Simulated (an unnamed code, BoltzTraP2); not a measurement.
## Band extrema and thermoelectric coefficients of NaLiH2 (invented, CuAu-ordered zincblende type)

Aim: where do the bands of NaLiH2 (invented, CuAu-ordered zincblende type) have their extrema, how heavy are electrons and holes, and what Seebeck coefficient follows?

Main program and level: unnamed code; DFT PBE, scalar-relativistic, plane waves, PAW.

This is a report of a sequence of runs, with most program output left out.

## (1) Set-up

It takes space group P-4m2 (No. 115, tetragonal). The conventional cell has a = 3.515 Å, b = 3.515 Å, c = 4.971 Å, α = 90.00°, β = 90.00°, γ = 90.00°. Nearest to Li lie 4 H at 2.15 Å. Nearest to Na lie 4 H at 2.15 Å. Nearest to H lie 2 Li at 2.15 Å and 2 Na at 2.15 Å. Farther neighbours are not listed.

## (2) A first look on a coarse mesh

A cheap first run: it tells metal from semiconductor and sets the mesh and the occupations of what follows.

input.yaml

```yaml
crystal:
  lattice:
    - [3.51518, 0.0, 0.0]
    - [0.0, 3.51518, 0.0]
    - [0.0, 0.0, 4.97122]
  atoms:
    - { symbol: Li, position: [0.0, 0.0, 0.0] }
    - { symbol: Na, position: [0.5, 0.5, 0.5] }
    - { symbol: H, position: [0.0, 0.5, 0.25] }
    - { symbol: H, position: [0.5, 0.0, 0.75] }
kpoints:
  mp_grid: { grid: [6, 6, 4] }
hamiltonian:
  xc: pbe
scf:
  occupations: { method: gaussian, width: 0.1 }
output:
  forces: true
  stress: true
  eigenvalues: true
```

Started as:

```sh
> dft run input.yaml --threads 2 --pin off --max-ram 5120MiB --backend cpu --events-out ev --progress --plain --runs-dir out
```

Wall time 0.75 s (2 threads of Arm Neoverse V2, shared host); peak memory 0.29 GiB; 1.4 s of CPU time.

A gap read on the k-mesh alone can miss the band edges.

Numbers from this step:

```yaml
free_energy: -1723.5955 eV
pressure: -1.484 GPa
energy_per_atom: -430.8989 eV
volume_per_atom: 15.36 Å³
vbm_k: -0.5, -0.5, -0.5
cbm_k: 0, -0.5, -0.5
gap_on_the_ground_state_mesh: 3.664 eV
direct_gap_on_the_ground_state_mesh: 4.359 eV
```

Force by atom:

```csv
atom,x (eV/Å),y (eV/Å),z (eV/Å),size
Li1,0.000,0.000,0.000,0.000
Na2,0.000,0.000,0.000,0.000
H3,0.000,0.000,-0.552,0.552
H4,0.000,0.000,0.552,0.552
```

The cell starts stretched (-1.5 GPa), and the mesh shows a gap of 3.66 eV.

## (3) Relaxation, k-mesh 6×6×6

Band edges move by tens of meV for each per cent of volume, so cell and ions are relaxed before anything is read from the bands.

input.yaml, the sections that differ from step 2:

```yaml
kpoints:
  mp_grid: { grid: [6, 6, 6] }
scf:
  occupations: { method: gaussian, width: 0.02 }
output:
  forces: true
  stress: true
  eigenvalues: true
  write_density: true
  write_potential: true
  elf: true
  volumetric_format: npy
relax:
  adjacent_minimum: "off"
  f_tol: 0.005
  max_steps: 80
  cell: { stress_tol: 0.05 }
# crystal, hamiltonian: as in step 2
```

The job ended after 7.1 s (2 threads; peak memory 0.34 GiB).

Relaxation path:

```
step  energy less that of the first step (eV)  largest force component (eV/Å)  pressure (GPa)  volume (Å³)
   1                                   0.0000                          0.5519           -1.48        61.43
   2                                  -0.1389                          0.0389           -1.55        59.08
   3                                  -0.1616                          0.0453           -0.72        56.07
   4                                  -0.1671                          0.0122            0.02        54.13
   5                                  -0.1671                          0.0000            0.00        54.20
  6*                                  -0.1649                          0.0000           -0.03        54.20
```

Relaxation steps marked * repeat the geometry before them on a plane-wave basis chosen anew for their cell, so energy and pressure can jump there.

The run keeps the 8 symmetry operations that it works with, so distortions that break them were not tested.

| conventional cell, symmetrised | before | after | change |
| --- | --- | --- | --- |
| a (Å) | 3.515 | 3.373 | -4.0 % |
| b (Å) | 3.515 | 3.373 | -4.0 % |
| c (Å) | 4.971 | 4.764 | -4.2 % |
| volume (Å³/atom) | 15.36 | 13.55 | -11.8 % |

The atoms that moved most (Å, as changes of fractional coordinates times the final cell):

```
atom     dx     dy      dz  length
  H4  0.000  0.000   0.213   0.213
  H3  0.000  0.000  -0.213   0.213
```

The relaxed structure:

```xyz
4
Lattice="3.3731 0.0000 0.0000 0.0000 3.3731 0.0000 0.0000 0.0000 4.7639" Properties=species:S:1:pos:R:3 pbc="T T T"
Li    0.0000    0.0000    0.0000
Na    1.6866    1.6866    2.3820
H     0.0000    1.6866    0.9778
H     1.6866    0.0000    3.7861
```

This step gave:

- free energy: -1723.7605 eV
- pressure: -0.02966 GPa
- energy per atom: -430.9401 eV
- volume per atom: 13.55 Å³
- VBM k: 0.1667, 0.1667, 0
- gap on the ground-state mesh: 3.610 eV
- direct gap on the ground-state mesh: 4.368 eV

ELF in the ac plane at fractional y = 0.000, with atoms of Li and H within 0.2 Å of it. It is the smooth field of the valence electrons, not physical close to the nuclei.

Ten even steps from '_' (0.0) to '@' (1.0), each cell a mean:
```
@@@@**____==@@@@@@@@@@@@==____**@@
**++..__::%%@@@@@@@@@@@@%%::__..++
..____..##@@@@@@@@@@@@@@@@##..____
____..**@@@@@@@@@@@@@@@@@@@@**..__
____--%%@@@@@@@@@@@@@@@@@@@@%%--__
__..--##@@@@@@@@@@@@@@@@@@@@##--..
____::++%%@@@@@@@@@@@@@@@@%%++::__
____..--++##%%@@@@@@@@%%##++--..__
________..--==++****++==--..______
____________....::::....__________
__________________________________
__________________________________
__________________________________
__________________________________
__________________________________
__________________________________
++==..________........________..==
@@@@**______::==++++==::______**@@
@@@@%%..__..++%%@@@@%%++..__..%%@@
```
Columns run along a (3.4 Å), rows up along c (4.8 Å). Atoms in or near the plane, at fractional coordinates: Li at (0.00, 0.00), H at (0.50, 0.79).

Electrostatic potential energy in the ac plane at fractional y = 0.000, with atoms of Li and H within 0.2 Å of it. With pseudopotentials it is smooth inside the atoms' cores, unlike the true potential.

Ten even steps from '_' (-31 eV) to '@' (4 eV), each cell a mean:
```
____::++%%@@@@@@@@@@@@@@@@%%++::__
::--++##%%@@@@@@####@@@@@@%%##++--
**##%%%%@@@@@@++::::++@@@@@@%%%%##
%%%%@@@@@@@@%%::____::%%@@@@@@@@%%
@@@@@@@@@@@@@@++....++@@@@@@@@@@@@
@@@@@@@@@@@@@@@@%%%%@@@@@@@@@@@@@@
@@@@@@@@@@@@@@@@@@@@@@@@@@@@@@@@@@
@@@@@@@@@@@@@@@@@@@@@@@@@@@@@@@@@@
@@@@@@@@@@@@@@@@@@@@@@@@@@@@@@@@@@
@@@@@@@@@@@@@@@@@@@@@@@@@@@@@@@@@@
@@@@@@@@@@@@@@@@@@@@@@@@@@@@@@@@@@
@@@@@@@@@@@@@@@@@@@@@@@@@@@@@@@@@@
@@@@@@@@@@@@@@@@@@@@@@@@@@@@@@@@@@
@@@@@@@@@@@@@@@@@@@@@@@@@@@@@@@@@@
@@@@@@@@@@@@@@@@@@@@@@@@@@@@@@@@@@
####%%%%@@@@@@@@@@@@@@@@@@@@%%%%##
--==++##%%@@@@@@@@@@@@@@@@%%##++==
____--**%%@@@@@@@@@@@@@@@@%%**--__
____..++%%@@@@@@@@@@@@@@@@%%++..__
```
Columns run along a (3.4 Å; values clipped at the 3rd and 97th percentile), rows up along c (4.8 Å). Atoms in or near the plane, at fractional coordinates: Li at (0.00, 0.00), H at (0.50, 0.79).

Valence density in the ac plane at fractional y = 0.000, with atoms of Li and H within 0.2 Å of it. It is the smooth field of the valence electrons, not physical close to the nuclei.

Values in e/Å³, 19 rows by 14 columns, each cell a mean:
```
5.7 3.3 0.8 0.1 0.1 0.2 0.2 0.2 0.2 0.2 0.1 0.2 1.0 3.8
1.5 0.8 0.2 0.1 0.2 0.3 0.4 0.5 0.4 0.3 0.2 0.1 0.3 1.0
0.2 0.1 0.1 0.1 0.2 0.5 0.8 1.0 0.8 0.4 0.2 0.1 0.1 0.1
0.0 0.1 0.1 0.1 0.3 0.6 1.2 1.6 1.1 0.5 0.2 0.1 0.1 0.0
0.0 0.0 0.1 0.1 0.2 0.5 0.8 1.0 0.8 0.4 0.2 0.1 0.1 0.0
0.0 0.0 0.1 0.1 0.2 0.3 0.4 0.5 0.4 0.3 0.1 0.1 0.1 0.0
0.0 0.0 0.0 0.1 0.1 0.2 0.2 0.2 0.2 0.1 0.1 0.1 0.0 0.0
0.0 0.0 0.0 0.0 0.1 0.1 0.1 0.1 0.1 0.1 0.1 0.0 0.0 0.0
0.0 0.0 0.0 0.0 0.0 0.0 0.1 0.1 0.1 0.0 0.0 0.0 0.0 0.0
0.0 0.0 0.0 0.0 0.0 0.0 0.0 0.0 0.0 0.0 0.0 0.0 0.0 0.0
0.0 0.0 0.0 0.0 0.0 0.0 0.0 0.0 0.0 0.0 0.0 0.0 0.0 0.0
0.0 0.0 0.0 0.0 0.0 0.0 0.0 0.0 0.0 0.0 0.0 0.0 0.0 0.0
0.0 0.0 0.0 0.0 0.0 0.0 0.0 0.0 0.0 0.0 0.0 0.0 0.0 0.0
0.0 0.0 0.0 0.0 0.0 0.0 0.0 0.0 0.0 0.0 0.0 0.0 0.0 0.0
0.0 0.0 0.0 0.0 0.0 0.0 0.0 0.0 0.0 0.0 0.0 0.0 0.0 0.0
0.1 0.1 0.0 0.0 0.0 0.0 0.0 0.0 0.0 0.0 0.0 0.0 0.0 0.1
1.1 0.6 0.1 0.0 0.0 0.0 0.0 0.0 0.0 0.0 0.0 0.0 0.2 0.7
4.8 2.8 0.7 0.1 0.0 0.0 0.1 0.1 0.1 0.0 0.0 0.1 0.8 3.2
8.5 5.0 1.3 0.2 0.1 0.1 0.1 0.1 0.1 0.1 0.1 0.2 1.6 5.8
```
Columns run along a (3.4 Å), rows up along c (4.8 Å). Atoms in or near the plane, at fractional coordinates: Li at (0.00, 0.00), H at (0.50, 0.79).

## (4) Relaxing the structure, k-mesh 8×8×6

This relaxation starts from the cell in which the run before ended, with a plane-wave basis chosen for that cell.

input.yaml, the sections that differ from step 3:

```yaml
crystal:
  lattice:
    - [3.3731129512, 0.0, 0.0]
    - [0.0, 3.3731129512, 0.0]
    - [0.0, 0.0, 4.7639117055]
  atoms:
    - { symbol: Li, position: [0.0, 0.0, 0.0] }
    - { symbol: Na, position: [0.5, 0.5, 0.5] }
    - { symbol: H, position: [0.0, 0.5, 0.2052573455] }
    - { symbol: H, position: [0.5, 0.0, 0.7947426545] }
kpoints:
  mp_grid: { grid: [8, 8, 6] }
# hamiltonian, scf, output, relax: as in step 3
```

Run time: 2.9 s. Hardware: 2 threads; peak memory 0.35 GiB.

Little changed from the start: no atom moved by 0.005 Å and no cell edge by 0.1 %.

Numbers from this step:

```yaml
pressure: -0.02904 GPa
vbm_k: 0.25, 0.25, 0
gap_on_the_ground_state_mesh: 3.618 eV
```

For the gap on the ground-state mesh, step 3 gave 3.61 eV; this run, with k-mesh 8×8×6, gives 3.62 eV.

## (5) Tighter thresholds

The runs that follow take small differences, which need a base closer to rest than an ordinary relaxation gives.

input.yaml, the sections that differ from step 4:

```yaml
scf:
  occupations: { method: fixed }
output:
  forces: true
  stress: true
  eigenvalues: true
relax:
  adjacent_minimum: "off"
  f_tol: 0.001
  max_steps: 60
  cell: { stress_tol: 0.01 }
# crystal, kpoints, hamiltonian: as in step 4
```

Elapsed: 9.4 s, on 2 threads; peak memory 0.34 GiB; 18 s of CPU time.

The steps of the relaxation:

```
step  energy less that of the first step (eV)  largest force component (eV/Å)  pressure (GPa)  volume (Å³)
   1                                   0.0000                          0.0000           -0.03        54.20
   2                                   0.0000                          0.0012            0.00        54.14
   3                                   0.0000                          0.0017            0.00        54.12
   4                                   0.0000                          0.0002            0.00        54.12
   5                                   0.0000                          0.0002            0.00        54.13
   6                                   0.0000                          0.0003            0.00        54.13
  7*                                   0.0000                          0.0003            0.00        54.13
```

Relaxation steps marked * repeat the geometry before them on a plane-wave basis chosen anew for their cell, so energy and pressure can jump there.

Forces are held to the 8 operations that the run works with; a distortion that breaks them can't arise in this run.

```
conventional cell, symmetrised  before  after  change
                         a (Å)   3.373  3.374  +0.0 %
                         b (Å)   3.373  3.374  +0.0 %
                         c (Å)   4.764  4.756  -0.2 %
              volume (Å³/atom)   13.55  13.53  -0.1 %
```

Final coordinates:

```cif
data_structure
_symmetry_space_group_name_H-M 'P 1'
_symmetry_Int_Tables_number 1
_cell_length_a 3.3735
_cell_length_b 3.3735
_cell_length_c 4.7563
_cell_angle_alpha 90.000
_cell_angle_beta 90.000
_cell_angle_gamma 90.000
_cell_volume 54.13
loop_
_atom_site_label
_atom_site_type_symbol
_atom_site_fract_x
_atom_site_fract_y
_atom_site_fract_z
_atom_site_occupancy
Li1 Li 0.00000 0.00000 0.00000 1
Na2 Na 0.50000 0.50000 0.50000 1
H3 H 0.00000 0.50000 0.20515 1
H4 H 0.50000 0.00000 0.79485 1
```

Numbers from this step:

| Property | Result |
| --- | --- |
| pressure | -2.85e-4 GPa |
| volume per atom | 13.53 Å³ |
| gap on the ground-state mesh | 3.617 eV |

## (6) Bands over the whole zone

A mesh of 18×18×12 points at fixed density shows where the extrema lie and feeds the interpolation.

input.yaml

```yaml
crystal:
  lattice:
    - [3.373541959, 0.0, 0.0]
    - [0.0, 3.373541959, 0.0]
    - [0.0, 0.0, 4.7562576046]
  atoms:
    - { symbol: Li, position: [0.0, 0.0, 0.0] }
    - { symbol: Na, position: [0.5, 0.5, 0.5] }
    - { symbol: H, position: [0.0, 0.5, 0.2051501329] }
    - { symbol: H, position: [0.5, 0.0, 0.7948498671] }
kpoints:
  mp_grid: { grid: [8, 8, 6] }
  band_path:
    path:
      - [[0.0, 0.0, 0.0], [0.0, 0.5, 0.0], [0.5, 0.5, 0.0], [0.0, 0.0, 0.0], [0.0, 0.0, 0.5], [0.0, 0.5, 0.5], [0.5, 0.5, 0.5], [0.0, 0.0, 0.5]]
      - [[0.0, 0.5, 0.0], [0.0, 0.5, 0.5]]
      - [[0.5, 0.5, 0.0], [0.5, 0.5, 0.5]]
    npoints: 8
hamiltonian:
  xc: pbe
scf:
  occupations: { method: gaussian, width: 0.01 }
  n_extra_bands: 10
output:
  eigenvalues: true
  boltztrap: { nscf_kmesh: [18, 18, 12] }
checkpoint:
  read: start.run
  write: ck
  compress: false
  write_wavefunctions: false
  write_every: 100000
```

Wall time 9.2 s (2 threads); peak memory 0.39 GiB.

Numbers from this step:

| Property | Result |
| --- | --- |
| free energy | -1723.7604 eV |

The electronic bands at the labelled points (eV, zero at the Fermi level of the run; v1 is the highest filled band, c1 the lowest empty one):

```csv
point,v2,v1,c1,c2,c3,c4
Γ,-5.09,-1.88,3.69,6.35,7.92,7.92
halfway,-4.49,-1.87,3.48,4.77,6.64,8.58
X,-3.13,-2.75,3.16,4.16,6.80,6.95
halfway,-2.67,-2.45,3.70,4.46,5.93,7.40
M,-2.08,-2.08,3.74,4.23,6.62,6.62
halfway,-3.92,-1.81,4.20,4.21,5.87,7.03
Γ,-5.09,-1.88,3.69,6.35,7.92,7.92
halfway,-4.78,-2.60,4.14,7.42,7.96,8.14
Z,-4.01,-3.69,4.66,6.80,8.45,8.45
halfway,-3.56,-3.15,2.88,4.54,8.86,9.15
R,-2.81,-2.56,1.81,2.10,10.38,10.56
halfway,-2.42,-2.27,2.37,2.89,7.16,7.48
A,-1.94,-1.94,3.77,4.59,4.59,5.12
halfway,-3.13,-2.70,2.63,4.51,6.83,7.04
Z,-4.01,-3.69,4.66,6.80,8.45,8.45
jump to X,-3.13,-2.75,3.16,4.16,6.80,6.95
halfway,-2.98,-2.66,2.38,2.90,8.55,8.79
R,-2.81,-2.56,1.81,2.10,10.38,10.56
jump to M,-2.08,-2.08,3.74,4.23,6.62,6.62
halfway,-2.02,-2.02,3.76,4.58,5.30,5.30
A,-1.94,-1.94,3.77,4.59,4.59,5.12
```

On this path the gap is indirect, 3.58 eV, with the valence top between M and Γ and the conduction bottom between Z and R. The least direct gap is 4.37 eV.

## (7) Search between mesh points

An extremum need not lie on a mesh point. Small steps around each candidate give slope and curvature, and a Newton step moves towards the true extremum.

input.yaml, the sections that differ from step 6:

```yaml
kpoints:
  mp_grid: { grid: [8, 8, 6] }
output:
  eigenvalues: true
  eigenstates:
    kpoints:
      - [0.0, 0.444444444, -0.5]
      - [0.027777778, 0.444444444, -0.5]
      - [0.0, 0.472222222, -0.5]
      - [0.0, 0.444444444, -0.460836928]
      - [0.019641855, 0.464086299, -0.5]
      - [0.019641855, 0.424802589, -0.5]
      - [0.019641855, 0.444444444, -0.472307526]
      - [0.019641855, 0.444444444, -0.527692474]
      [... 30 more points cut here ...]
# crystal, hamiltonian, scf, checkpoint: as in step 6
```

The job ended after 2.2 s (2 threads; peak memory 0.33 GiB).

## (8) Locating the extrema

input.yaml, the sections that differ from step 7:

```yaml
output:
  eigenvalues: true
  eigenstates:
    kpoints:
      - [0.0, 0.452218347, -0.5]
      - [0.009259259, 0.452218347, -0.5]
      - [0.0, 0.461477606, -0.5]
      - [0.0, 0.452218347, -0.486945643]
      - [0.006547285, 0.458765632, -0.5]
      - [0.006547285, 0.445671062, -0.5]
      - [0.006547285, 0.452218347, -0.490769175]
      - [0.006547285, 0.452218347, -0.509230825]
      [... 30 more points cut here ...]
# crystal, kpoints, hamiltonian, scf, checkpoint: as in step 7
```

Wall time 2.2 s (2 threads); peak memory 0.33 GiB.

## (9) Curvature at the band edges

Central differences along 13 directions give the curvature at each extremum. Two step lengths are used, which the caption names.

input.yaml, the sections that differ from step 8:

```yaml
output:
  eigenvalues: true
  eigenstates:
    kpoints:
      - [0.0, 0.451656008, -0.5]
      - [0.004295327, 0.451656008, -0.5]
      - [0.0, 0.455951335, -0.5]
      - [0.0, 0.451656008, -0.493944145]
      - [0.003037255, 0.454693263, -0.5]
      - [0.003037255, 0.448618753, -0.5]
      - [0.003037255, 0.451656008, -0.495717864]
      - [0.003037255, 0.451656008, -0.504282136]
      [... 151 more points cut here ...]
# crystal, kpoints, hamiltonian, scf, checkpoint: as in step 8
```

Wall time 4.5 s (2 threads); peak memory 0.33 GiB; 8.7 s of CPU time.

Numbers from this step:

| Property | Result |
| --- | --- |
| gap | 3.576 eV |
| least direct gap at the extrema | 4.363 eV |

Principal masses from central differences at 0.008 and 0.03 1/Å; none where several bands meet, where no mass tensor could be fitted or where the gap at the point is too small for a parabola. Band extrema:

```
      band          point      k1      k2    k3  valleys in the zone  degeneracy  E - E_VBM (eV)  direct gap there (eV)  m1 (m_e)  m2 (m_e)  m3 (m_e)  DOS mass of one valley (m_e)  conductivity mass (m_e)  non-parabolicity (1/eV)
conduction  (0,0.45,-0.5)       0  0.4517  -0.5                    4           1           3.576                  4.363     0.543     0.819      1.46                         0.866                    0.801                        -
   valence       Γ-M 0.40  0.2001  0.2001     0                    4           1               0                  5.906     0.873      2.11      4.07                          1.95                     1.61                        -
   valence              A    -0.5    -0.5  -0.5                    1           2         -0.1529                  5.719         -         -         -                             -                        -                        -
```

Cartesian directions of the cell. Directional masses, by row:

| band | point | branch from the edge | offset from the edge (eV) | m along 100 (m_e) | m along 010 (m_e) | m along 001 (m_e) | m along 110 (m_e) | m along 101 (m_e) | m along 011 (m_e) | m along 111 (m_e) |
| --- | --- | --- | --- | --- | --- | --- | --- | --- | --- | --- |
| conduction | (0,0.45,-0.5) | 1 | 0 | 1.46 | 0.541 | 0.818 | 0.794 | 1.05 | 0.655 | 0.801 |
| valence | Γ-M 0.40 | 1 | 0 | 2.76 | 2.76 | 0.874 | 4.12 | 1.32 | 1.32 | 1.83 |
| valence | A | 1 | 0 | 1.89 | 1.89 | 4.59 | 3.35 | 2.67 | 2.67 | 3.71 |
| valence | A | 2 | 0 | 1.25 | 1.25 | 4.59 | 0.955 | 1.96 | 1.96 | 1.29 |

The refined gap is 3.576 eV, 41 meV under the value on the ground-state mesh, which misses an extremum.

(Continued in part 2 of 3.)

[Launcher and loader lines and one remark on files are left out of these logs.]

[Logs are printed without paths, hosts, clocks, repeated set-up lines and the standing remarks that a program may print on its own settings, such as how far it seeks lower states.]

[Hosts, paths, dates, database ids (printed as entryN), source tags and the programs' standing remarks are cut or masked in the printed files.]
